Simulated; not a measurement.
# Simulated XPS, UPS and emission spectra of Ca2Al9Ir3

Wanted: projected DOS of Ca2Al9Ir3, weighted into photoemission and X-ray emission spectra, at several levels of theory. Spin–orbit coupling is left out of the bands throughout.

Main program and level: unnamed code; DFT, PBEsol, plane-wave PAW, default files, scalar-relativistic, in the first sound run; inputs show where later runs differ.

## Step 1: The structure

It takes space group Cmcm (No. 63, orthorhombic). The conventional cell has a = 12.955 Å, b = 7.583 Å, c = 9.617 Å, α = 90.00°, β = 90.00°, γ = 90.00°. Nearest to Ir lie 8 Al at 2.58 to 2.60 Å. Nearest to Ir lie 8 Al at 2.54 to 2.61 Å. Nearest to Ca lie 11 Al at 3.06 to 3.14 Å. Nearest to Al lie 2 Ir at 2.60 Å and 6 Al at 2.73 to 2.79 Å and 2 Ca at 3.07 Å. Nearest to Al lie 3 Ir at 2.58 Å and 5 Al at 2.65 to 2.94 Å and 2 Ca at 3.14 Å. Nearest to Al lie 2 Ir at 2.59 Å and 6 Al at 2.73 to 2.94 Å and 2 Ca at 3.06 to 3.12 Å. Farther neighbours are not listed.

## Step 2: Self-consistent run, DOS and bands

First the ground state, then the DOS by atom and shell, which the cross sections turn into spectra. The DOS is taken on a denser mesh than the density.

input.yaml reads:

```yaml
crystal:
  lattice:
    - [6.4775, -3.7917, 0.0]
    - [6.4775, 3.7917, 0.0]
    - [0.0, 0.0, 9.6175]
  atoms:
    - { symbol: Ir, position: [0.0, 0.0, 0.5] }
    - { symbol: Ir, position: [0.0, 0.0, 0.0] }
    - { symbol: Ir, position: [0.32879, 0.32879, 0.5] }
    - { symbol: Ir, position: [0.67121, 0.67121, 0.0] }
    - { symbol: Ir, position: [0.67121, 0.67121, 0.5] }
    - { symbol: Ir, position: [0.32879, 0.32879, 0.0] }
    - { symbol: Ca, position: [0.32819, 0.99419, 0.25] }
    - { symbol: Ca, position: [0.67181, 0.00581, 0.75] }
    - { symbol: Ca, position: [0.99419, 0.32819, 0.75] }
    - { symbol: Ca, position: [0.00581, 0.67181, 0.25] }
    - { symbol: Al, position: [0.1295, 0.8705, 0.75] }
    - { symbol: Al, position: [0.8705, 0.1295, 0.25] }
    - { symbol: Al, position: [0.6648, 0.3352, 0.9547] }
    - { symbol: Al, position: [0.3352, 0.6648, 0.4547] }
    - { symbol: Al, position: [0.3352, 0.6648, 0.0453] }
    - { symbol: Al, position: [0.6648, 0.3352, 0.5453] }
    - { symbol: Al, position: [0.4529, 0.3347, 0.25] }
    - { symbol: Al, position: [0.5471, 0.6653, 0.75] }
    - { symbol: Al, position: [0.3347, 0.4529, 0.75] }
    - { symbol: Al, position: [0.6653, 0.5471, 0.25] }
    - { symbol: Al, position: [0.33502, 0.99902, 0.5696] }
    - { symbol: Al, position: [0.66498, 0.00098, 0.0696] }
    - { symbol: Al, position: [0.99902, 0.33502, 0.4304] }
    - { symbol: Al, position: [0.00098, 0.66498, 0.9304] }
    - { symbol: Al, position: [0.66498, 0.00098, 0.4304] }
    - { symbol: Al, position: [0.33502, 0.99902, 0.9304] }
    - { symbol: Al, position: [0.00098, 0.66498, 0.5696] }
    - { symbol: Al, position: [0.99902, 0.33502, 0.0696] }
kpoints:
  mp_grid: { grid: [6, 6, 4] }
  band_path:
    path:
      - [[0.0, 0.0, 0.0], [0.5, 0.5, 0.0], [0.335663, 0.664337, 0.0]]
      - [[-0.335663, 0.335663, 0.0], [0.0, 0.0, 0.0], [0.0, 0.0, 0.5], [-0.335663, 0.335663, 0.5]]
      - [[0.335663, 0.664337, 0.5], [0.5, 0.5, 0.5], [0.5, 0.5, 0.0]]
      - [[0.0, 0.0, 0.0], [0.0, 0.5, 0.0], [0.0, 0.5, 0.5]]
    npoints: 6
scf:
  occupations: { method: fermi_dirac, width: 0.05 }
  n_extra_bands: 40
hamiltonian:
  xc: pbesol
  pseudopotentials: { kind: paw }
output:
  forces: true
  stress: true
  dos:
    projected:
      site_lists:
        Ir1: [0, 1]
        Ir3: [2, 3, 4, 5]
        Ca7: [6, 7, 8, 9]
        Al11: [10, 11]
        Al13: [12, 13, 14, 15]
        Al17: [16, 17, 18, 19]
        Al21: [20, 21, 22, 23, 24, 25, 26, 27]
    de: 0.05
    e_range: [-28, 12]
    nscf_kmesh: { grid: [8, 8, 6] }
  fatbands: true
  write_density: true
  write_potential: true
  elf: true
  volumetric_format: npy
```

The run is started by

```sh
$ dft run input.yaml --threads 4 --pin off --max-ram 8192MiB --backend cpu --events-out ev --progress --plain --runs-dir out
```

Numbers of over 12 decimals in the logs are rounded to 6 here.

Log:

```text
scf.n_extra_bands = 40 over 98 filled bands (N_el = 196.0): the run solves 138 bands
Engine: dft, x86_64-unknown-linux-gnu
Pseudopotentials: kind: paw
Pseudopotential: Ir, paw, valence charge 17, recommended cutoff 420 eV (normal), Ir.paw
Pseudopotential: Ca, paw, valence charge 10, recommended cutoff 420 eV (normal), Ca.paw
Pseudopotential: Al, paw, valence charge 3, recommended cutoff 420 eV (normal), Al.paw
Functional definition: PBEsol
  exchange = pbesol_x
  correlation = pbesol_c
Crystal: 28 atoms, lattice volume = 472.426 Å³
Basis set: ecut = 420 eV, 9253 PW (Γ), exchange–correlation on 108×108×144 points (8 copies of the dense FFT grid, shifted against one another)
Bands: 138, of which v1, the nominal top of the filled ones, is band 98 counted from 1 (97 counted from 0)
Symmetry: 8 space group operations
Space group: Cmcm (ITA 63), of the structure as read, at distance tolerance 7.8e-5 Å
k-points: 39 of 144
Non-local potential: Ir, projectors of the file, l = 0: 3, l = 1: 2, l = 2: 2, l = 3: 1
Non-local potential: Ca, projectors of the file, l = 0: 3, l = 1: 2, l = 2: 2
Non-local potential: Al, projectors of the file, l = 0: 2, l = 1: 2, l = 2: 1
PAW form: soft (Blöchl's): semilocal exchange-correlation on the pseudo side does not see the compensation charge
PAW frozen core: Ir, regenerated for the run's functional, and the local potential with it (the file was generated under x = pbe(κ = 0.804, μ = 0.219515), c = pbe(β = 0.066725))
PAW frozen core: Ca, regenerated for the run's functional, and the local potential with it (the file was generated under x = pbe(κ = 0.804, μ = 0.219515), c = pbe(β = 0.066725))
PAW frozen core: Al, regenerated for the run's functional, and the local potential with it (the file was generated under x = pbe(κ = 0.804, μ = 0.219515), c = pbe(β = 0.066725))
PAW one-centre angular grid: Ir, 590 points (default); XC on 64 Gauss nodes
PAW one-centre angular grid: Ca, 110 points (default); XC on 64 Gauss nodes
PAW one-centre angular grid: Al, 110 points (default); XC on 64 Gauss nodes
Initial density: superposition of atomic densities (neutral atoms: chi_scale 0, normalization atom), corrected by the library's trained network
Initial wavefunctions: pseudopotential atomic-orbital guess
Functional: x = pbesol(κ = 0.804, μ = 0.123457), c = pbesol(β = 0.046)
SCF iter   1: F=—  HF=-87431.438182 eV  |F-HF|=—  |Δ(HF+E_count)|=         —  Δρ=3.12e-3  dr2=5.80e-2  ethr=1.77e-3  ⟨swp⟩=6.0  Hψ=22815  notcnv=0  defer=825
preconditioner: auto → Kerker (q_TF=auto, 2.356 Å⁻¹)  [metal: Δε(μ)=0.005 eV  Ē_g=7.108 eV  σ=0.050 eV  W_gap=0.02  n_scr=108 (ndim 8)  ℏωp=18.4 eV  f_vac=0.000  D(μ)=9.03/eV (n_scr^D=52)]
SCF iter   2: F=—  HF=-87431.430565 eV  |F-HF|=—  |Δ(HF+E_count)|=   7.62e-3  Δρ=1.72e-3  dr2=2.05e-2  ethr=2.96e-5  ⟨swp⟩=1.5  Hψ=6585  notcnv=0  defer=1045
SCF iter   3: F=—  HF=-87431.426622 eV  |F-HF|=—  |Δ(HF+E_count)|=   3.94e-3  Δρ=2.73e-4  dr2=8.77e-4  ethr=1.04e-5  ⟨swp⟩=2.0  Hψ=6195  notcnv=0  defer=1045
SCF iter   4: F=—  HF=-87431.426407 eV  |F-HF|=—  |Δ(HF+E_count)|=   2.15e-4  Δρ=7.75e-5  dr2=5.87e-5  ethr=4.48e-7  ⟨swp⟩=2.1  Hψ=6342  notcnv=0  defer=1045
SCF iter   5: F=—  HF=-87431.426366 eV  |F-HF|=—  |Δ(HF+E_count)|=   4.09e-5  Δρ=1.92e-5  dr2=2.55e-6  ethr=2.99e-8  ⟨swp⟩=2.0  Hψ=6455  notcnv=0  defer=1045
SCF iter   6: F=—  HF=-87431.426365 eV  |F-HF|=—  |Δ(HF+E_count)|=   6.66e-7  Δρ=3.99e-6  dr2=1.24e-7  ethr=1.30e-9  ⟨swp⟩=2.0  Hψ=6430  notcnv=0  defer=1045
SCF iter   7: F=-87431.426365 eV  HF=-87431.426365 eV  |F-HF|=1.16e-8  |Δ(HF+E_count)|=   3.18e-8  Δρ=9.95e-7  dr2=1.50e-8  ethr=5.10e-11  ⟨swp⟩=16.5  Hψ=40031  notcnv=0
SCF 1 converged in 7 iterations: F = -87431.426365 eV  dr2 = 1.50e-8
  greatest PAW one-centre occupation: 1.000 electrons in one spin orbital (limit 2), on the Ir atom at site 5 (counted from 0), in its partial waves of l = 0
NSCF: frozen V_eff on 58 k-points
NSCF: frozen V_eff on 84 k-points
SCF converged after 7 iterations
Free energy (F): -87431.426365 eV
Harris-Foulkes:  -87431.426365 eV  (|F-HF|=1.16e-8)
Internal energy: -87431.349470 eV  (E = F + TS)
E sigma→0 (E₀):  -87431.387918 eV
Entropy (-TS):   -0.076895 eV (-2.746 meV/atom)
Fermi energy:    10.907605 eV
--- Per-component energies (eV) ---
  E_band       = -1964.596516
  E_kinetic    = 5288.497472
  E_local      = -16653.904209  (includes V_loc(G=0)·N_el)
  E_nonlocal   = 900.312672
  E_hartree    = 6628.873524
  E_xc         = -2864.259980
  E_vxc        = -3021.156889  (∫ρ·V_xc dr)
  E_paw        = -66068.151287  (= ΣΔE_a)
  E_vpaw       = -1736.087653  (= ΣTr[D̂ρ^β])
  E_aug_tail   = 0.000305  (compensation charges beyond the density's cutoff)
  E_ewald      = -14665.129356
  E_core_change = 2.411389  (= ΣΔE_core)
  E_smearing   = -0.076895  (= −TS)
  E_closure    = 0.000000  (closes the sum)
  Σ components = -87431.426365   (vs F -87431.426365, Δ=0.00e0)
--- Forces (eV/Å), atoms counted from 1 ---
  atom   1  Ir     0.00000000    -0.00000000     0.00000000
  atom   2  Ir    -0.00000000    -0.00000000     0.00000000
  atom   3  Ir    -0.00769845     0.00000000     0.00000000
  atom   4  Ir     0.00769845    -0.00000000     0.00000000
  atom   5  Ir     0.00769845    -0.00000000     0.00000000
  atom   6  Ir    -0.00769845     0.00000000     0.00000000
  atom   7  Ca    -0.01901666    -0.01476542     0.00000000
  atom   8  Ca     0.01901666     0.01476542     0.00000000
  atom   9  Ca    -0.01901666     0.01476542     0.00000000
  atom  10  Ca     0.01901666    -0.01476542     0.00000000
  atom  11  Al     0.00000000     0.04060723     0.00000000
  atom  12  Al    -0.00000000    -0.04060723     0.00000000
  atom  13  Al    -0.00000000    -0.13489455    -0.08549002
  atom  14  Al    -0.00000000     0.13489455    -0.08549002
  atom  15  Al     0.00000000     0.13489455     0.08549002
  atom  16  Al     0.00000000    -0.13489455     0.08549002
  atom  17  Al     0.00542946     0.06212676     0.00000000
  atom  18  Al    -0.00542946    -0.06212676     0.00000000
  atom  19  Al     0.00542946    -0.06212676     0.00000000
  atom  20  Al    -0.00542946     0.06212676     0.00000000
  atom  21  Al    -0.01681361    -0.00858726     0.04887239
  atom  22  Al     0.01681361     0.00858726     0.04887239
  atom  23  Al    -0.01681361     0.00858726    -0.04887239
  atom  24  Al     0.01681361    -0.00858726    -0.04887239
  atom  25  Al     0.01681361     0.00858726    -0.04887239
  atom  26  Al    -0.01681361    -0.00858726    -0.04887239
  atom  27  Al     0.01681361    -0.00858726     0.04887239
  atom  28  Al    -0.01681361     0.00858726     0.04887239
  max |Σ_I F_I| component: 6.94e-18 eV/Å
--- Stress (GPa, compression-positive) ---
       -1.138884      -0.000000      -0.000000
       -0.000000      -1.223102      -0.000000
       -0.000000      -0.000000      -1.195491
  P = ⅓ Tr σ = -1.1858 GPa (-11.858 kbar)
--- Band table (eV; the first three rows and the last of 39) ---
  k-point 0: bands = [... 94 lower, 10.6586, 10.8412, 11.1269, 11.2106, 11.3716, 12.3533, 12.6957, 12.7841, ... 36 higher]
  k-point 1: bands = [... 94 lower, 10.4843, 10.5319, 11.3012, 11.3706, 11.4242, 12.1126, 12.3252, 12.3344, ... 36 higher]
  k-point 2: bands = [... 94 lower, 10.2913, 10.2913, 11.6703, 11.6703, 11.7828, 11.7828, 11.9471, 11.9471, ... 36 higher]
  k-point 38: bands = [... 94 lower, 10.3373, 10.3373, 10.8645, 10.8645, 11.0778, 11.0778, 11.2160, 11.2160, ... 36 higher]
```

Run time: 92 s. Hardware: 4 threads of INTEL XEON PLATINUM 8581C at 2.30GHz (Emerald Rapids), shared host; peak memory 4 GiB; 6 min of CPU time.

In the SCF lines HF is the Harris–Foulkes energy and dr2 the Hartree energy of the density residual, in eV; the loop may stop once dr2 is under the threshold and the program's other checks hold. Hψ counts applications of the Hamiltonian.

This step gave:

```yaml
free_energy: -87431.4264 eV
energy_at_zero_smearing: -87431.3879 eV
smearing_term_ts: 0.07689 eV
fermi_energy: 10.91 eV
symmetry_operations: 8
pressure: -1.186 GPa
zero_of_energy: Fermi level
share_of_occupied_states_in_no_projected_shell: 0.0194 of the occupied states in the window
dos_at_the_fermi_level: 9.312 states/eV/cell
```

Electronic bands along the path, in eV, zero at the Fermi level; # counts the bands kept:

| point | #55 | #56 | #57 | #58 | #59 | #60 | #61 | #62 |
| --- | --- | --- | --- | --- | --- | --- | --- | --- |
| Γ | -0.25 | -0.06 | 0.22 | 0.30 | 0.47 | 1.45 | 1.79 | 1.88 |
| halfway | -0.43 | -0.17 | -0.15 | 0.19 | 0.38 | 0.42 | 0.89 | 1.07 |
| Y | -0.69 | -0.67 | -0.54 | -0.35 | -0.25 | 0.15 | 0.40 | 0.68 |
| halfway | -0.70 | -0.64 | -0.55 | -0.35 | -0.29 | -0.01 | 0.15 | 0.39 |
| F0 | -0.65 | -0.48 | -0.43 | -0.41 | -0.39 | -0.35 | -0.24 | 0.10 |
| jump to Δ0 | -0.65 | -0.48 | -0.43 | -0.41 | -0.39 | -0.35 | -0.24 | 0.10 |
| halfway | -0.57 | -0.42 | 0.03 | 0.07 | 0.14 | 0.40 | 0.84 | 0.94 |
| Γ | -0.25 | -0.06 | 0.22 | 0.30 | 0.47 | 1.45 | 1.79 | 1.88 |
| halfway | -0.42 | -0.37 | 0.40 | 0.47 | 0.52 | 1.21 | 1.42 | 1.43 |
| Z | -0.61 | -0.61 | 0.77 | 0.77 | 0.88 | 0.88 | 1.04 | 1.04 |
| halfway | -0.50 | -0.50 | -0.14 | -0.14 | 0.44 | 0.44 | 0.77 | 0.77 |
| B0 | -0.61 | -0.61 | -0.39 | -0.39 | -0.31 | -0.31 | 0.08 | 0.08 |
| jump to G0 | -0.61 | -0.61 | -0.39 | -0.39 | -0.31 | -0.31 | 0.08 | 0.08 |
| halfway | -0.55 | -0.55 | -0.22 | -0.22 | -0.03 | -0.03 | 0.22 | 0.22 |
| T | -0.57 | -0.57 | -0.04 | -0.04 | 0.17 | 0.17 | 0.31 | 0.31 |
| halfway | -0.73 | -0.46 | -0.31 | -0.15 | -0.04 | 0.01 | 0.40 | 0.55 |
| Y | -0.69 | -0.67 | -0.54 | -0.35 | -0.25 | 0.15 | 0.40 | 0.68 |
| jump to Γ | -0.25 | -0.06 | 0.22 | 0.30 | 0.47 | 1.45 | 1.79 | 1.88 |
| halfway | -0.58 | -0.37 | 0.06 | 0.29 | 0.43 | 0.46 | 0.92 | 1.08 |
| S | -0.89 | -0.68 | -0.65 | -0.33 | -0.23 | 0.04 | 0.53 | 0.80 |
| halfway | -0.73 | -0.49 | -0.37 | -0.22 | -0.04 | 0.02 | 0.50 | 0.66 |
| R | -0.62 | -0.62 | -0.01 | -0.01 | 0.20 | 0.20 | 0.37 | 0.37 |

Of the projections kept (Ir s, Ir d, Ca s, Al s, Al p, not projected), the largest for each band there; the rest of the weight can lie on other orbitals:

| point | #55 | #56 | #57 | #58 | #59 | #60 | #61 | #62 |
| --- | --- | --- | --- | --- | --- | --- | --- | --- |
| Γ | Al p 0.81 | Al p 0.76 | Al p 0.57 | Al p 0.66 | Al p 0.69 | Al s 0.45 | Al p 0.52 | Al p 0.60 |
| Y | Al p 0.67 | Al p 0.39 | Al p 0.64 | Al p 0.44 | Al p 0.66 | Al p 0.58 | Al p 0.46 | Al p 0.56 |
| F0 | Al p 0.62 | Al p 0.72 | Al p 0.66 | Al p 0.68 | Al p 0.69 | Al p 0.55 | Al p 0.39 | Al s 0.28 |
| Δ0 | Al p 0.62 | Al p 0.72 | Al p 0.66 | Al p 0.68 | Al p 0.69 | Al p 0.55 | Al p 0.39 | Al s 0.28 |
| Γ | Al p 0.81 | Al p 0.76 | Al p 0.57 | Al p 0.66 | Al p 0.69 | Al s 0.45 | Al p 0.52 | Al p 0.60 |
| Z | Al p 0.52 | Al p 0.52 | Al p 0.60 | Al p 0.60 | Al p 0.67 | Al p 0.67 | Al p 0.55 | Al p 0.55 |

The DOS has structure finer than the step of the table below, so its rows give means over 2 eV, whole bins alone (the curve runs from -22.8 to 5.12 eV). Peaks (eV: height): total -21.3: 240, -2.8: 34.5; Ir 5d -3.1: 19.4, -2.8: 26.1, 2.1: 4.22; Al 3p -1.4: 8.83, -0.8: 9.99, 2.1: 9.43, 2.4: 10.2; Al 3s -5.6: 3.88, -4.8: 5.17, 2.4: 4.26, 2.8: 3.87; Ir 6s 3.2: 1.39, 3.8: 1.35, 4.0: 1.39, 4.5: 1.30.

* holds the states left over by the projection beside any projected weight of its own, shared among the starred shells. Table of DOS by E, zero at the Fermi level; means over each step; 7 of 10 lines; values in states/eV/cell:

```
E (eV)  total   Ir 5d  Al 3p  Al 3s   Ir 6s   Ir 6p*   Ca 3d*
   -12      0       0      0      0       0        0        0
   -10   1.38  0.0167  0.375  0.645   0.233  0.00391   9.1e-4
    -8   4.21   0.170   1.83   1.48   0.543   0.0238  0.00587
    -6   8.04    1.52   3.10   2.82   0.326   0.0806   0.0249
    -4   18.6    10.0   5.74   1.94   0.440    0.150   0.0738
    -2   19.0    11.5   5.34   1.01   0.403    0.386    0.222
     0   10.3    2.16   6.06  0.792  0.0916    0.710    0.442
     2   11.6    1.66   4.75   2.01   0.240     1.62     1.07
     4   17.4    1.24   5.06   2.60    1.07     4.08     2.72
```

Simulated valence spectra by photon energy, shown to 13 eV, since a deeper line would dwarf them at some energies; the 100 % can be that line's tail at the edge; this run's widths, added to any smearing of the DOS itself: Gaussian 0.1 eV, Lorentzian 0.05 eV plus 0.03 an eV of depth. The intensity by binding energy, zero at the Fermi level; values in % of the maximum within 13 eV:

```csv
binding energy (eV),21.2 eV,150 eV,1253.6 eV,1486.7 eV,5950 eV
-1,0.396,0.801,0.410,0.404,0.392
0,6.37,17.2,5.50,5.39,5.28
1,24.0,52.9,23.2,22.9,22.5
2,35.5,45.1,35.5,35.4,35.3
3,74.5,81.0,75.0,74.9,74.8
4,35.9,50.8,36.9,36.7,36.6
5,20.7,44.7,22.8,22.4,21.9
6,7.79,29.6,9.54,9.16,8.78
7,3.53,20.7,5.01,4.73,4.83
8,1.97,16.2,3.32,3.08,3.33
9,1.30,12.3,2.47,2.27,2.49
10,0.452,3.97,0.888,0.820,0.898
11,0.138,1.18,0.257,0.234,0.201
12,-,1.05,0.203,0.182,0.132
```

Maxima picked by a test of local sharpness, so broad peaks and shoulders can be missing; peaks within 0.45 eV of a curve's cut are left out. Valence peaks, by row, the first 40 of 42 rows:

```csv
photon energy (eV),binding energy (eV),height (% of the maximum within 13 eV),main shell,its share (%)
21.2,4.65,30.17,Ir 5d,91.83
21.2,3.1,76.88,Ir 5d,97.59
21.2,2.7,100,Ir 5d,97.66
21.2,2.55,99.11,Ir 5d,97.56
21.2,1.65,29.93,Ir 5d,92.29
21.2,0.95,24.54,Ir 5d,85.75
21.2,0.55,21.05,Ir 5d,79.94
150,21.25,531.2,Ca 3p,99.72
150,9,12.29,Al 3s,58.82
150,5.5,36.35,Al 3s,45.97
150,4.7,56.14,Ir 5d,38.72
150,3.5,80.46,Ir 5d,60.68
150,3.15,85.91,Ir 5d,68.72
150,2.7,100,Ir 5d,77.2
150,2.55,98.02,Ir 5d,77.98
150,1.85,46.74,Ir 5d,52.28
150,1.6,49.99,Ir 5d,43.11
150,1.35,51.45,Al 3p,44.29
150,0.9,54.98,Al 3p,49.81
150,0.75,53.41,Al 3p,51.96
150,0.55,52.82,Al 3p,52.44
1254,21.25,63.45,Ca 3p,99.74
1254,4.7,32.25,Ir 5d,85.49
1254,3.1,77.53,Ir 5d,97.04
1254,2.7,100,Ir 5d,97.93
1254,2.55,98.98,Ir 5d,97.97
1254,1.65,29.92,Ir 5d,92.6
1254,0.95,23.72,Ir 5d,88.96
1487,21.25,50.8,Ca 3p,99.7
1487,4.65,31.79,Ir 5d,87.59
1487,3.1,77.42,Ir 5d,97.39
1487,2.7,100,Ir 5d,98.16
1487,2.55,98.99,Ir 5d,98.18
1487,1.65,29.69,Ir 5d,93.53
1487,0.95,23.39,Ir 5d,90.44
5950,21.25,13.37,Ca 3p,99.03
5950,4.65,31.15,Ir 5d,89.01
5950,3.1,77.25,Ir 5d,97.19
5950,2.7,100,Ir 5d,97.73
5950,2.55,99.08,Ir 5d,97.66
```

The intensity has structure finer than the step of the table below, so its rows give means over 2 eV, whole bins alone (the curve runs from -22.8 to 1.43 eV). Peaks (eV: height): Ir L-beta5 -3.0: 100.0; Al K-beta -3.5: 79.8, -0.9: 99.9; Al K-beta, E along x -3.6: 81.3, -1.0: 103; Al K-beta, E along y -3.5: 83.7, -0.9: 103; Al K-beta, E along z -3.6: 75.1, -0.7: 96.6.

Shapes are the site's partial DOS without matrix elements, which overweights lines from ligand s bands. Intensity against emission energy less the core level's binding energy, zero at the Fermi level; means over each step; values in % of the unpolarised maximum:

| emission energy less the core level's binding energy (eV) | Ir L-beta5 | Al K-beta | Al K-beta, E along x | Al K-beta, E along y | Al K-beta, E along z | Al L2,3 |
| --- | --- | --- | --- | --- | --- | --- |
| -20 | 2.91 | 1.02 | 0.960 | 1.04 | 1.07 | 0.302 |
| -18 | 3.72 | 0.353 | 0.352 | 0.360 | 0.346 | 0.122 |
| -16 | 4.94 | 0.401 | 0.408 | 0.408 | 0.385 | 0.167 |
| -14 | 6.90 | 0.594 | 0.608 | 0.603 | 0.570 | 0.290 |
| -12 | 10.3 | 1.15 | 1.18 | 1.16 | 1.12 | 0.745 |
| -10 | 16.7 | 6.69 | 6.58 | 6.58 | 6.91 | 17.9 |
| -8 | 30.0 | 24.2 | 25.8 | 24.4 | 22.5 | 42.7 |
| -6 | 56.4 | 41.2 | 43.3 | 42.3 | 37.9 | 78.8 |
| -4 | 90.2 | 68.9 | 69.4 | 71.4 | 66.0 | 54.0 |
| -2 | 91.3 | 72.1 | 75.5 | 74.8 | 65.8 | 29.8 |
| 0 | 56.6 | 50.6 | 49.1 | 50.9 | 50.7 | 14.6 |

Valence density in the ac plane at fractional y = 0.000, with atoms of Ir and Ca and Al within 0.2 Å of it. It is the smooth field of the valence electrons, not physical close to the nuclei.

Ten steps, logarithmic in the rise over the least value, from '0' (0.1 e/Å³) to '9' (8.9 e/Å³), each cell a mean:
```
996432001222111122479
764321000111111112357
433221001111011111234
222222111111234321112
222211111102578741011
111111111002689862011
111111111002688852011
222211111101356531112
332222111110122211123
653221000111000011245
985321000121111112468
997422101222211123589
986321111122100123479
764211111112100023357
432111110011100122234
221112443101111122222
211126776310111111222
110147998510011111111
110137887410111111111
211124665201111112222
322111221111111122223
553211000111100022345
985321111112100023468
997422111222110123589
```
Columns run along a (7.5 Å), rows up along c (9.6 Å). Atoms in or near the plane, at fractional coordinates: Ir at (0.00, 0.50), Ir at (0.00, 0.00), Ca at (0.33, 0.25), Ca at (0.67, 0.75), Al at (0.34, 0.57), Al at (0.66, 0.07), Al at (0.66, 0.43), Al at (0.34, 0.93).

(Part 1 of 4 ends here.)

[Logs are printed without paths, hosts, clocks, repeated set-up lines and the standing remarks that a program may print on its own settings, such as how far it seeks lower states.]

[Hosts, paths, dates, database ids (printed as entryN), source tags and the programs' standing remarks are cut or masked in the printed files.]

[Maps of the electrostatic potential energy from the program leave out the sawtooth potential of an applied field or a dipole correction, so their vacuum need not be flat; work functions include it.]

[Peak lists hold at most the 14 tallest peaks of each spectrum; further lines can be left out.]
